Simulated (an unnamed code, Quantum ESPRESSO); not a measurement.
## SiC [001], zinc blende: uniaxial strain and lateral response

The c axis is held at a set length while the cell relaxes sideways. How do the lateral strain and the stress follow? The strained cell has c along the load; unstrained it is a = 3.0808 Å, b = 3.0808 Å, c = 4.3569 Å, α = 90.00°, β = 90.00°, γ = 90.00°, with 4 atoms.

Calculated with Quantum ESPRESSO 7.5, PBEsol, GBRV 1.5 ultrasoft potentials, cutoff 680 eV, Fermi–Dirac smearing 0.02 eV, k-mesh 9×9×6, no spin polarisation, no spin-orbit coupling.

Relaxed positions at 0 %:

```
atom       x       y       z
  Si  0.0000  0.0000  0.0000
  Si  0.5000  0.5000  0.5000
   C  0.5000  0.0000  0.7500
   C  0.0000  0.5000  0.2500
```

```
ε_c (%)   a (Å)   c (Å)  ε_a (%)  σ (GPa, tension positive)
     −3  3.1067  4.2261    0.841                      −9.00
     −2  3.0976  4.2697    0.548                      −6.12
     −1  3.0890  4.3133    0.266                      −3.12
      0  3.0808  4.3569    0.000                       0.01
      2  3.0655  4.4440   −0.494                       6.58
      3  3.0585  4.4876   −0.724                      10.01
```

**Question.** Fit both responses and give the free strain and the stress at +1 %, a row left out above.

Least squares with y = y0 + y1 ε + y2 ε² (ε in %) gives ε_a = 0.000 + (−0.2607) ε + (0.0065) ε² and σ = 0.00 + (3.171) ε + (0.056) ε² GPa. The linear terms put the ratio of free to applied strain at −0.261 and the Young modulus at 317 GPa.

At +1 % the free strain comes out as −0.254 %. The run itself gives −0.250 %, so the estimate misses by 0.004 %, more than the largest misfit of the fitted rows (0.001 %).

The stress comes out as 3.23 GPa. The run itself gives 3.26 GPa, so the estimate misses by 0.03 GPa, more than the largest misfit of the fitted rows (0.01 GPa).

Along a cube axis ν = C12/(C11 + C12) and Y = (C11 − C12)(C11 + 2C12)/(C11 + C12), so C11 = Y(1 − ν)/[(1 + ν)(1 − 2ν)] = 388 GPa and C12 = 137 GPa.

The positive ε² term means that the crystal stiffens in tension.

The same fit over all rows at other levels or in other programs gives the strain ratio = −0.259 with PBEsol (Quantum ESPRESSO, PseudoDojo) and −0.261 with PBEsol (unnamed code).

Wall times in the study that this comes from, which may hold more runs than are used here (PBEsol, SiC), on shared hosts:

| program | run | atoms | k-mesh | cutoff | hardware | runs | wall time |
| --- | --- | --- | --- | --- | --- | --- | --- |
| unnamed code | cell relaxation | 2 | 11×11×11 | 600 eV | 4 threads of Arm Neoverse V1 | 1 | 2.1 s |
| unnamed code | cell relaxation and bands | 4 | 9×9×6 | 600 eV | 4 threads of Arm Neoverse V1 | 7 | 6.4 to 9.6 s each |

[Logs are printed without paths, hosts, clocks, repeated set-up lines and the standing remarks that a program may print on its own settings, such as how far it seeks lower states.]
